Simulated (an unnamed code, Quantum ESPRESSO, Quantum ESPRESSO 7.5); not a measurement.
# Band edges of Cl-SiSi-Cl chair, 1 layer under strain

Aim: band edges, gap and stiffness of Cl-SiSi-Cl chair, 1 layer under biaxial strain.

Method: plane-wave DFT, PBE, GBRV ultrasoft pseudopotentials (geometry by the unnamed code with PAW datasets; geometry under PBE), in Quantum ESPRESSO 7.5.

## (1) The structure

The cell holds 4 atoms: 2 Cl and 2 Si. Cell: a = 3.663 Å, b = 3.663 Å, c = 20.000 Å, α = 90.0°, β = 90.0°, γ = 120.0°. Vacuum lies along c.

This sheet is a model structure: its symmetry is held, and its stability is not tested here.

## (2) Relaxation with the unnamed code

A relaxation in the unnamed code fixes the structure of this slab for the runs on it.

Contents of input.yaml:

```yaml
crystal:
  lattice:
    - [3.663, 0.0, 0.0]
    - [-1.8315, 3.1722510541, 0.0]
    - [0.0, 0.0, 20.0]
  atoms:
    - { symbol: Cl, position: [0.6666666667, 0.3333333333, 0.375] }
    - { symbol: Si, position: [0.6666666667, 0.3333333333, 0.4815] }
    - { symbol: Si, position: [0.3333333333, 0.6666666667, 0.5185] }
    - { symbol: Cl, position: [0.3333333333, 0.6666666667, 0.625] }
kpoints:
  mp_grid: { grid: [12, 12, 1] }
hamiltonian:
  xc: pbe
scf:
  occupations: { method: fermi_dirac, width: 0.05 }
  convergence: { dr2_threshold: 1.0e-08 }
efield:
  axis: 3
  dipole_correction: true
  ramp_position: 0.97
  ramp_width: 0.04
relax:
  f_tol: 0.01
  cell: { fix: [c, alpha, beta] }
output:
  write_potential: true
  write_density: true
  volumetric_format: npy
```

The run is started by

```sh
> dft run input.yaml --threads 2 --pin off --max-ram 4096MiB --backend cpu --events-out ev --progress --plain --runs-dir out
```

Numbers of over 12 decimals in the logs are rounded to 6 here.

Log:

```text
Warning: relax.cell: scf.convergence.dr2_threshold = 1e-8 eV is looser than the 4e-10 eV advised for a relaxation that steers and ends on the stress (1e-10 eV for each atom of the cell: 4). What an SCF threshold leaves in a stress goes as its square root, and in the free energy as the threshold itself, and one threshold admits the most on a small cell: [figures from the program's tests cut] Set scf.convergence.dr2_threshold to 4e-10 eV or tighter. The threshold is an SCF's pass mark: one that does not reach it within its budget of iterations ends unconverged, or closes short of it on a stop that the run arms, and scf.convergence.dr2_threshold's page says what that costs each kind of run
Engine: dft, x86_64-unknown-linux-gnu
Pseudopotentials: kind: paw
Pseudopotential: Cl, paw, valence charge 7, recommended cutoff 420 eV (normal), Cl.paw
Pseudopotential: Si, paw, valence charge 4, recommended cutoff 420 eV (normal), Si.paw
Functional definition: PBE
  parameter kappa = 0.804
  parameter beta = 0.066725
  exchange = pbe_x(kappa = kappa, mu = beta*pi^2/3)
  correlation = pbe_c(beta = beta)
Crystal: 4 atoms, lattice volume = 232.399 Å³
Basis set: ecut = 420 eV, 4483 PW (Γ), exchange–correlation on 50×50×270 points (8 copies of the dense FFT grid, shifted against one another)
Bands: 15, of which v1, the nominal top of the filled ones, is band 11 counted from 1 (10 counted from 0)
Symmetry: 6 space group operations
k-points: 19 of 144 (time reversal used)
Non-local potential: Cl, projectors of the file, l = 0: 2, l = 1: 2, l = 2: 2
Non-local potential: Si, projectors of the file, l = 0: 2, l = 1: 2, l = 2: 2
PAW form: soft (Blöchl's): semilocal exchange-correlation on the pseudo side does not see the compensation charge
PAW one-centre angular grid: Cl, 110 points (default); XC on 64 Gauss nodes
PAW one-centre angular grid: Si, 110 points (default); XC on 64 Gauss nodes
Initial density: superposition of atomic densities (neutral atoms: chi_scale 0, normalization atom), corrected by the library's trained network
Initial wavefunctions: pseudopotential atomic-orbital guess
Functional: x = pbe(κ = 0.804, μ = 0.219515), c = pbe(β = 0.066725)
SCF iter   1: F=—  HF=-3432.861469 eV  |F-HF|=—  |Δ(HF+E_count)|=         —  Δρ=1.48e-3  dr2=6.93e-3  ethr=1.77e-3  p=-0.000 e·Å  D=-1.65e-4 V/Å  ΔV_dip=0.00 eV  dr2_dipole=7.09e-8  V_vac-E_F(+/−)=5.39/5.39 eV  ⟨swp⟩=9.7  Hψ=2353  notcnv=0
efield: sawtooth ramp at fractional position 0.9700 (set: `efield.ramp_position`, or a place that a band, a saddle search or an elastic batch's reference lends), width 0.0400; the density the first Hamiltonian is built on has a dipole p = -0.000 e·Å; the dipole correction subtracts the counter field D = -1.65e-4 V/Å, which shifts the + side's vacuum level by +0.00 eV against the − side's; the planar-averaged density in the ramp window peaks in size at 6.2e-6 e/Å³
preconditioner: auto → none  [insulator: Δε(μ)=0.991 eV  Ē_g=10.052 eV  σ=0.050 eV  W_gap=1.00  n_scr=10 (ndim 8)  ℏωp=11.4 eV  f_vac=0.583  D(μ)=0.00/eV (n_scr^D=0)  ε∞_Penn≈2.3]
SCF iter   2: F=—  HF=-3432.860283 eV  |F-HF|=—  |Δ(HF+E_count)|=   1.19e-3  Δρ=6.23e-4  dr2=9.97e-4  ethr=3.15e-5  p=0.000 e·Å  D=1.09e-6 V/Å  ΔV_dip=-0.00 eV  dr2_dipole=8.51e-8  V_vac-E_F(+/−)=5.27/5.27 eV  ⟨swp⟩=2.4  Hψ=669  notcnv=0
SCF iter   3: F=—  HF=-3432.860504 eV  |F-HF|=—  |Δ(HF+E_count)|=   2.21e-4  Δρ=3.19e-4  dr2=5.65e-4  ethr=4.53e-6  p=-0.000 e·Å  D=-1.88e-4 V/Å  ΔV_dip=0.00 eV  dr2_dipole=8.77e-7  V_vac-E_F(+/−)=5.30/5.29 eV  ⟨swp⟩=2.1  Hψ=441  notcnv=0
SCF iter   4: F=—  HF=-3432.860505 eV  |F-HF|=—  |Δ(HF+E_count)|=   1.07e-6  Δρ=1.30e-4  dr2=6.86e-5  ethr=2.57e-6  p=0.000 e·Å  D=2.27e-4 V/Å  ΔV_dip=-0.00 eV  dr2_dipole=1.67e-6  V_vac-E_F(+/−)=5.26/5.26 eV  ⟨swp⟩=2.2  Hψ=420  notcnv=0
SCF iter   5: F=—  HF=-3432.860563 eV  |F-HF|=—  |Δ(HF+E_count)|=   5.73e-5  Δρ=5.35e-5  dr2=2.02e-5  ethr=3.12e-7  p=-0.001 e·Å  D=-4.78e-4 V/Å  ΔV_dip=0.01 eV  dr2_dipole=6.76e-6  V_vac-E_F(+/−)=5.27/5.26 eV  ⟨swp⟩=2.2  Hψ=428  notcnv=0
SCF iter   6: F=—  HF=-3432.860570 eV  |F-HF|=—  |Δ(HF+E_count)|=   7.41e-6  Δρ=3.33e-5  dr2=9.11e-6  ethr=9.17e-8  p=0.000 e·Å  D=3.18e-4 V/Å  ΔV_dip=-0.01 eV  dr2_dipole=3.07e-6  V_vac-E_F(+/−)=5.26/5.27 eV  ⟨swp⟩=2.2  Hψ=413  notcnv=0
SCF iter   7: F=—  HF=-3432.860611 eV  |F-HF|=—  |Δ(HF+E_count)|=   4.07e-5  Δρ=1.70e-5  dr2=2.07e-6  ethr=4.14e-8  p=0.000 e·Å  D=1.49e-4 V/Å  ΔV_dip=-0.00 eV  dr2_dipole=6.71e-7  V_vac-E_F(+/−)=5.26/5.27 eV  ⟨swp⟩=1.1  Hψ=287  notcnv=0
SCF iter   8: F=—  HF=-3432.860611 eV  |F-HF|=—  |Δ(HF+E_count)|=   3.99e-7  Δρ=4.43e-6  dr2=1.28e-7  ethr=9.43e-9  p=0.000 e·Å  D=2.56e-5 V/Å  ΔV_dip=-0.00 eV  dr2_dipole=3.05e-8  V_vac-E_F(+/−)=5.26/5.27 eV  ⟨swp⟩=2.3  Hψ=446  notcnv=0
SCF iter   9: F=-3432.860611 eV  HF=-3432.860611 eV  |F-HF|=2.77e-10  |Δ(HF+E_count)|=   3.73e-8  Δρ=8.25e-7  dr2=2.66e-9  ethr=4.55e-11  p=0.000 e·Å  D=2.75e-6 V/Å  ΔV_dip=-0.00 eV  dr2_dipole=4.87e-10  V_vac-E_F(+/−)=5.26/5.26 eV  ⟨swp⟩=7.4  Hψ=2088  notcnv=0
SCF 1 converged in 9 iterations: F = -3432.860611 eV  dr2 = 2.66e-9
  greatest PAW one-centre occupation: 0.910 electrons in one spin orbital (limit 2), on the Cl atom at site 0 (counted from 0), in its partial waves of l = 0
relax step   1: F+E_penalty+E_count = -3432.86061119 eV  Δ(F+E_penalty+E_count) = +0.000e0 eV  max|allowed force component| = 1.640e0 eV/Å  Δτ_max = 0.0000 Å  P = +2.090 GPa  Ω = 232.399 Å³  fix = [c, alpha, beta]  reactions: c -2.091 GPa  (9 SCF iters, accepted)
Crystal: 4 atoms, lattice volume = 255.595 Å³
Basis set: ecut = 420 eV, 4975 PW (Γ), exchange–correlation on 50×50×270 points (8 copies of the dense FFT grid, shifted against one another)
Initial density: handed on by an earlier stage of this run
Initial wavefunctions: those handed on with the density
iter 1 solved again at ethr=2.46e-4 eV; its pass at ethr=3.10e-3 eV (dr2=5.40e-2 eV) is discarded
SCF iter   1: F=—  HF=-3433.260702 eV  |F-HF|=—  |Δ(HF+E_count)|=         —  Δρ=4.48e-3  dr2=5.54e-2  ethr=2.46e-4  p=0.000 e·Å  D=2.26e-6 V/Å  ΔV_dip=-0.00 eV  dr2_dipole=5.76e-10  V_vac-E_F(+/−)=5.00/5.00 eV  ⟨swp⟩=1.7  Hψ=2577  notcnv=0
[...]
relax step   3: F+E_penalty+E_count = -3433.30796475 eV  Δ(F+E_penalty+E_count) = -6.442e-2 eV  max|allowed force component| = 1.218e-1 eV/Å  Δτ_max = 0.0381 Å  P = +0.016 GPa  Ω = 265.140 Å³  energy of the carried Pulay correction = -8.821e-4 eV  fix = [c, alpha, beta]  reactions: c -0.400 GPa  (9 SCF iters, accepted)
[...]
relax step   4: F+E_penalty+E_count = -3433.31397089 eV  Δ(F+E_penalty+E_count) = -6.006e-3 eV  max|allowed force component| = 5.151e-2 eV/Å  Δτ_max = 0.0224 Å  P = +0.057 GPa  Ω = 269.039 Å³  energy of the carried Pulay correction = -9.795e-4 eV  fix = [c, alpha, beta]  reactions: c +0.128 GPa  (8 SCF iters, accepted)
[...]
relax step   5: F+E_penalty+E_count = -3433.31412772 eV  Δ(F+E_penalty+E_count) = -1.568e-4 eV  max|allowed force component| = 1.353e-2 eV/Å  Δτ_max = 0.0027 Å  P = +0.014 GPa  Ω = 269.182 Å³  energy of the carried Pulay correction = -9.830e-4 eV  fix = [c, alpha, beta]  reactions: c +0.025 GPa  (6 SCF iters, accepted)
[...]
relax step   6: F+E_penalty+E_count = -3433.31413954 eV  Δ(F+E_penalty+E_count) = -1.182e-5 eV  max|allowed force component| = 6.672e-5 eV/Å  Δτ_max = 0.0005 Å  P = -0.002 GPa  Ω = 269.315 Å³  energy of the carried Pulay correction = -9.863e-4 eV  fix = [c, alpha, beta]  reactions: c -0.008 GPa  (5 SCF iters, accepted)
Basis set: ecut = 420 eV, 5299 PW (Γ), exchange–correlation on 54×54×270 points (8 copies of the dense FFT grid, shifted against one another)
Initial wavefunctions: pseudopotential atomic-orbital guess (no wavefunctions were taken with the density)
iter 1 solved again at ethr=2.16e-6 eV; its pass at ethr=3.10e-3 eV (dr2=4.76e-4 eV) is discarded
SCF iter   1: F=—  HF=-3433.317170 eV  |F-HF|=—  |Δ(HF+E_count)|=         —  Δρ=9.64e-5  dr2=2.55e-6  ethr=2.16e-6  p=-0.000 e·Å  D=-7.87e-6 V/Å  ΔV_dip=0.00 eV  dr2_dipole=2.11e-9  V_vac-E_F(+/−)=5.20/5.20 eV  ⟨swp⟩=2.7  Hψ=2978  notcnv=0
efield: sawtooth ramp at fractional position 0.9700 (set: `efield.ramp_position`, or a place that a band, a saddle search or an elastic batch's reference lends), width 0.0400; the density the first Hamiltonian is built on has a dipole p = -0.000 e·Å; the dipole correction subtracts the counter field D = -7.87e-6 V/Å, which shifts the + side's vacuum level by +0.00 eV against the − side's; the planar-averaged density in the ramp window peaks in size at 5.1e-7 e/Å³
eigensolver tolerance schedule: the retry pair's looser diagonalisation over-reported the residual by 185.41 of it (diagonalisation noise at 0.15 of the residual, at the tolerance the schedule requests for it); recorded, not acted on — ethr = c·dr2/N_el stays at c = 1.0e-1
preconditioner: auto → none  [insulator: Δε(μ)=1.275 eV  Ē_g=10.037 eV  σ=0.050 eV  W_gap=1.00  n_scr=10 (ndim 8)  ℏωp=10.6 eV  f_vac=0.595  D(μ)=0.00/eV (n_scr^D=0)  ε∞_Penn≈2.1]
SCF iter   2: F=—  HF=-3433.317537 eV  |F-HF|=—  |Δ(HF+E_count)|=   3.67e-4  Δρ=4.89e-5  dr2=6.72e-7  ethr=1.16e-8  p=0.000 e·Å  D=1.88e-5 V/Å  ΔV_dip=-0.00 eV  dr2_dipole=8.17e-9  V_vac-E_F(+/−)=5.20/5.20 eV  ⟨swp⟩=2.4  Hψ=522  notcnv=0
SCF iter   3: F=—  HF=-3433.317602 eV  |F-HF|=—  |Δ(HF+E_count)|=   6.52e-5  Δρ=1.06e-5  dr2=1.55e-6  ethr=3.06e-9  p=-0.000 e·Å  D=-1.27e-4 V/Å  ΔV_dip=0.00 eV  dr2_dipole=4.30e-7  V_vac-E_F(+/−)=5.20/5.20 eV  ⟨swp⟩=2.1  Hψ=476  notcnv=0  recentre
SCF iter   4: F=—  HF=-3433.317603 eV  |F-HF|=—  |Δ(HF+E_count)|=   3.54e-7  Δρ=2.45e-6  dr2=3.16e-8  ethr=3.06e-9  p=0.000 e·Å  D=1.93e-5 V/Å  ΔV_dip=-0.00 eV  dr2_dipole=8.37e-9  V_vac-E_F(+/−)=5.20/5.20 eV  ⟨swp⟩=2.3  Hψ=407  notcnv=0
SCF iter   5: F=-3433.317603 eV  HF=-3433.317603 eV  |F-HF|=4.38e-9  |Δ(HF+E_count)|=   7.25e-8  Δρ=1.30e-6  dr2=2.16e-9  ethr=4.55e-11  p=-0.000 e·Å  D=-3.13e-7 V/Å  ΔV_dip=0.00 eV  dr2_dipole=7.49e-11  V_vac-E_F(+/−)=5.20/5.20 eV  ⟨swp⟩=11.3  Hψ=2246  notcnv=0
SCF 7 converged in 5 iterations: F = -3433.317603 eV  dr2 = 2.16e-9
relax step   7: F+E_penalty+E_count = -3433.31760288 eV  Δ(F+E_penalty+E_count) = -3.463e-3 eV  max|allowed force component| = 1.180e-3 eV/Å  Δτ_max = 0.0000 Å  P = +0.016 GPa  Ω = 269.315 Å³  fix = [c, alpha, beta]  reactions: c -0.002 GPa  stress off target by 2.54e-2 GPa on what of the cell is left free  SCF on the basis re-selected at this cell (its energy is not comparable with the rows above)  (5 SCF iters)
basis re-selected at this cell: Δ(F+E_penalty+E_count) = -3.463e-3 eV, ΔP = +0.019 GPa vs the last step (what re-selecting the basis moved, of the pressure what is left beyond the Pulay correction that the steps carried, after the strain that the cell walked since its last selection, with what the two solves' SCF thresholds leave and, on support functions, any second-order correction that the steps lacked; it is no measure of the basis error at this ecutwfc). The dense FFT grid was sized anew with the basis: this SCF ran on 27×27×135 points, the steps before it on 25×25×135, so part of this shift can come from that change (see relax.cell in the input reference). [rest of the remark cut]
SCF converged after 5 iterations
Free energy (F): -3433.317603 eV
Harris-Foulkes:  -3433.317603 eV  (|F-HF|=4.38e-9)
Internal energy: -3433.317603 eV  (E = F + TS)
E sigma→0 (E₀):  -3433.317603 eV
Entropy (-TS):   -0.000000 eV (-0.000 meV/atom)
Fermi energy:    -1.849248 eV
Dipole field:    D = 0.000010 V/Å  (p = 0.000014 e·Å, saw-weighted, corrected)
Work function:   Φ+ = 5.2022 eV   Φ− = 5.2024 eV
Levels:          The Fermi level and band energies are counted from a zero that moves with the ramp; work functions are not
--- Per-component energies (eV) ---
  E_band       = -189.057547
  E_kinetic    = 402.122983
  E_local      = -5211.454376  (includes V_loc(G=0)·N_el)
  E_nonlocal   = 108.056524
  E_hartree    = 2423.291359
  E_xc         = -323.577549
  E_vxc        = -336.037339  (∫ρ·V_xc dr)
  E_paw        = -2343.766527  (= ΣΔE_a)
  E_vpaw       = 1.670307  (= ΣTr[D̂ρ^β])
  E_aug_tail   = 0.000190  (compensation charges beyond the density's cutoff)
  E_efield     = 0.000000  (sawtooth field / dipole correction)
  E_vefield    = -0.000043  (∫n·V_field dr)
  E_ewald      = 1512.009794
  E_smearing   = -0.000000  (= −TS)
  E_closure    = 0.000000  (closes the sum)
  Σ components = -3433.317603   (vs F -3433.317603, Δ=0.00e0)
--- Forces (eV/Å), atoms counted from 1 ---
  atom   1  Cl    -0.00000000    -0.00000000     0.00038846
  atom   2  Si     0.00000000    -0.00000000     0.00107977
  atom   3  Si    -0.00000000     0.00000000    -0.00118210
  atom   4  Cl     0.00000000    -0.00000000    -0.00029323
  max |Σ_I F_I| component: 7.10e-6 eV/Å
--- Stress (GPa, compression-positive) ---
        0.025358       0.000000      -0.000000
        0.000000       0.025358      -0.000000
       -0.000000      -0.000000      -0.001508
  P = ⅓ Tr σ = 0.0164 GPa (0.164 kbar)
--- Band table (eV; the first three rows and the last of 19) ---
  k-point 0: bands = [... 7 lower, -4.9066, -4.9066, -2.5120, -2.5120, -1.2374, 0.6518, 0.9897, 0.9897]
  k-point 1: bands = [... 7 lower, -4.9762, -4.9213, -2.9943, -2.6138, -0.9177, 0.7330, 1.1368, 1.2527]
  k-point 2: bands = [... 7 lower, -5.1539, -4.9642, -3.7523, -2.8400, -0.5631, 0.5013, 1.9388, 2.0321]
  k-point 18: bands = [... 7 lower, -5.7712, -5.1865, -5.1865, -4.4222, 1.4975, 1.4975, 2.5029, 3.6794]
--- Relaxed structure (6 steps of the walk, 6 accepted, 1 SCFs on fresh bases) ---
  F+E_penalty+E_count = -3433.31760288 eV   max|allowed force component| = 1.180e-3 eV/Å   (the final SCF, on the basis selected at the relaxed cell)
  cell:  # Å, volume = 269.3146 Å³
    - [3.943207, 0.0, 0]
    - [-1.971604, 3.414918, 0]
    - [0, 0, 20.0]
  atoms:
    - { symbol: Cl, position: [0.666667, 0.333333, 0.377915] }
    - { symbol: Si, position: [0.666667, 0.333333, 0.481926] }
    - { symbol: Si, position: [0.333333, 0.666667, 0.518075] }
    - { symbol: Cl, position: [0.333333, 0.666667, 0.622085] }
```

It took 8.2 s on 2 threads of AMD EPYC 9R45, shared host; peak memory 0.52 GiB.

The steps of the relaxation:

```tsv
step	energy less that of the first step (eV)	largest force component (eV/Å)	pressure (GPa)	volume (Å³)
1	0.0000	1.6404	2.09	232.40
2	-0.3829	0.7112	0.98	255.60
3	-0.4474	0.1218	0.02	265.14
4	-0.4534	0.0515	0.06	269.04
5	-0.4535	0.0135	0.01	269.18
6	-0.4535	0.0001	0.00	269.31
7*	-0.4570	0.0012	0.02	269.31
```

Relaxation steps marked * repeat the geometry before them on a plane-wave basis chosen anew for their cell, so energy and pressure can jump there.

Forces are held to the 6 operations that the run works with; a distortion that breaks them can't arise in this run.

```tsv
cell as run	before	after	change
a (Å)	3.663	3.943	+7.6 %
b (Å)	3.663	3.943	+7.6 %
```

The atoms that moved most (Å, along periodic axes as changes of fractional coordinates times the final cell, across vacuum about the mean position):

```tsv
atom	dx	dy	dz	length
Cl4	0.000	0.000	-0.058	0.058
Cl1	0.000	0.000	0.058	0.058
Si2	0.000	0.000	0.009	0.009
Si3	0.000	0.000	-0.009	0.009
```

Final coordinates:

```xyz
4
Lattice="3.9432 0.0000 0.0000 -1.9716 3.4149 0.0000 0.0000 0.0000 20.0000" Properties=species:S:1:pos:R:3
Cl    1.9716    1.1383    7.5583
Si    1.9716    1.1383    9.6385
Si    0.0000    2.2766   10.3615
Cl    0.0000    2.2766   12.4417
```

Read from the output:

| Item | Value |
| --- | --- |
| free energy | -3433.3176 eV |
| Fermi energy | -1.849 eV |
| gap by band count | 1.275 eV |
| symmetry operations | 6 |
| dipole along the normal | 1.45e-5 e·Å |
| vacuum level at the upper face over a Fermi level inside the gap | 5.202 eV |
| vacuum level at the lower face over a Fermi level inside the gap | 5.202 eV |

(Continued in part 2 of 2.)

[Logs are printed without paths, hosts, clocks, repeated set-up lines and the standing remarks that a program may print on its own settings, such as how far it seeks lower states.]

[Hosts, paths, dates, database ids (printed as entryN), source tags and the programs' standing remarks are cut or masked in the printed files.]

[Maps of the electrostatic potential energy from the unnamed code leave out the sawtooth potential of an applied field or a dipole correction, so their vacuum need not be flat; planar profiles and work functions include it.]
